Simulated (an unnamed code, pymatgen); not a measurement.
**BaVSiH: how the pattern answers strain component yz (engineering shear)**

Space group P3m1 (no. 156), a = 4.3511 Å, c = 5.2019 Å.

| site | atom | x | y | z |
| --- | --- | --- | --- | --- |
| 1a | Ba | 0 | 0 | 0.9969 |
| 1c | V | 2/3 | 1/3 | 0.5230 |
| 1b | Si | 1/3 | 2/3 | 0.4816 |
| 1c | H | 2/3 | 1/3 | 0.8628 |

A made-up structure: cell and coordinates come from a PBE relaxation of a made-up starting structure.

The pattern is calculated, not measured: kinematic powder X-ray diffraction, neutral independent atoms without anomalous dispersion, Lorentz-polarisation factor of an unpolarised beam without monochromator (pymatgen; isotropic B of 0.43 Å² (Ba), 0.55 Å² (V), 0.61 Å² (Si) and 1.02 Å² (H)). In this Laue class inequivalent planes fall at the same angle; a line is named by one strong member, which may differ between radiations.

Radiation: Mo Kα (mean) X-rays, λ = 0.71073 Å; lines of intensity 1 or more. The frame has x along a, y in the ab plane and z along c*. The series: strain component yz (engineering shear), fractional coordinates held.

Lines within 0.002° are merged and each list is scaled to its strongest, cut at its first lines and, in the strained lists, at 1. Unstrained pattern:

```
2θ (°)   d (Å)      I  hkl
 7.834  5.2019    5.1  001
10.823  3.7682   24.2  100
13.374  3.0517  100.0  101
15.706  2.6010   15.9  002
18.802  2.1756   29.9  110
19.112  2.1406   12.4  102
20.396  2.0071    3.5  111
21.744  1.8841    4.0  200
23.144  1.7715   21.4  201
24.591  1.6688   25.6  112
26.076  1.5752   14.7  013
26.936  1.5258    4.6  022
28.897  1.4242    3.5  210
29.985  1.3737   18.9  211
```

Strain +0.003: cell a = 4.3511 Å, b = 4.3511 Å, c = 5.2019 Å, α = 89.85°, β = 90.00°, γ = 120.00°; space group Cm.

| 2θ (°) | I | hkl |
| --- | --- | --- |
| 7.834 | 13.7 | 001 |
| 10.823 | 65.0 | 100, 010 |
| 13.355 | 50.3 | 011 |
| 13.365 | 79.0 | 101 |
| 13.384 | 100.0 | 1 0 -1 |
| 13.394 | 39.3 | 0 1 -1 |
| 15.706 | 42.8 | 002 |
| 18.802 | 80.4 | 2 -1 0, 110 |
| 19.085 | 3.5 | 012 |
| 19.099 | 15.1 | 102 |
| 19.126 | 7.1 | 1 0 -2 |
| 19.139 | 7.5 | 0 1 -2 |
| 20.377 | 3.1 | 111 |
| 20.396 | 3.1 | 2 -1 1 |
| 20.415 | 3.1 | 1 1 -1 |
| 21.744 | 10.8 | 200, 020 |
| 23.122 | 8.6 | 021 |
| 23.133 | 21.3 | 201 |
| 23.156 | 17.0 | 2 0 -1 |
| 23.167 | 10.6 | 0 2 -1 |
| 23.652 | 1.3 | 003 |
| 24.559 | 23.0 | 112 |
| 24.591 | 22.9 | 2 -1 2 |
| 24.623 | 22.8 | 1 1 -2 |
| 26.046 | 8.6 | 013 |
| 26.061 | 9.2 | 103 |

Strain +0.015: cell a = 4.3511 Å, b = 4.3512 Å, c = 5.2021 Å, α = 89.26°, β = 90.00°, γ = 120.00°; space group Cm.

```tsv
2θ (°)	I	hkl
7.835	13.8	001
10.823	65.5	100, 1 -1 0, 010
13.280	51.4	011
13.327	80.1	101
13.423	100.0	1 0 -1
13.471	39.0	0 1 -1
15.707	43.1	002
18.802	81.0	2 -1 0, 110
18.978	3.6	012
19.046	15.3	102
19.181	7.1	1 0 -2
19.249	7.4	0 1 -2
20.302	3.2	111
20.397	3.1	2 -1 1
20.493	3.1	1 1 -1
21.744	10.9	200, 2 -2 0, 020
23.033	8.7	021
23.089	21.6	201, 2 -2 -1
23.201	17.0	2 0 -1, 2 -2 1
23.259	10.5	0 2 -1
23.654	1.3	003
24.432	23.6	112
24.592	23.1	2 -1 2
24.752	22.6	1 1 -2
25.927	8.8	013
26.002	9.4	103
```

At strain +0.015, 101 at 13.374° splits into 13.280° (011), 13.327° (101), 13.423° (1 0 -1) and 13.471° (0 1 -1); 110 at 18.802° hardly moves; 112 at 24.591° splits into 24.432° (112), 24.592° (2 -1 2) and 24.752° (1 1 -2); 100 at 10.823° hardly moves. The symmetry falls from P3m1 to Cm. A line shifts by Δ(2θ) = −2 tan θ Δd/d, more at high angle for equal Δd/d.

Q: Which strain, of the same component and sign, gives the pattern below?

| 2θ (°) | I |
| --- | --- |
| 7.835 | 13.8 |
| 10.823 | 65.2 |
| 13.324 | 50.8 |
| 13.349 | 79.5 |
| 13.400 | 100.0 |
| 13.426 | 39.1 |
| 15.706 | 42.9 |
| 18.802 | 80.6 |
| 19.041 | 3.6 |
| 19.077 | 15.2 |
| 19.149 | 7.1 |
| 19.185 | 7.5 |
| 20.346 | 3.1 |
| 20.396 | 3.1 |
| 20.448 | 3.1 |
| 21.744 | 10.8 |
| 23.085 | 8.6 |
| 23.115 | 21.4 |

The line 0 1 -2 stands at 19.139° for +0.003 and 19.249° for +0.015. Here it is at 19.185°, which interpolates to +0.0080. Strain +0.008; cell a = 4.3511 Å, b = 4.3512 Å, c = 5.2020 Å, α = 89.60°, β = 90.00°, γ = 120.00°.

Measured cost of this study's runs, whether or not they are used above (BaVSiH), all on 4 threads of Arm Neoverse V1, shared host:

| program | run | level | atoms | k-mesh | cutoff | runs | wall time |
| --- | --- | --- | --- | --- | --- | --- | --- |
| pymatgen | X-ray powder pattern | – | – | – | – | 4 | 1.4 s each |
| unnamed code | cell relaxation | PBE, spin-polarised | 4 | 7×7×6 | 420 eV | 1 | 34 s |

[Logs are printed without paths, hosts, clocks, repeated set-up lines and the standing remarks that a program may print on its own settings, such as how far it seeks lower states.]

[A formula made up here can match a known compound.]
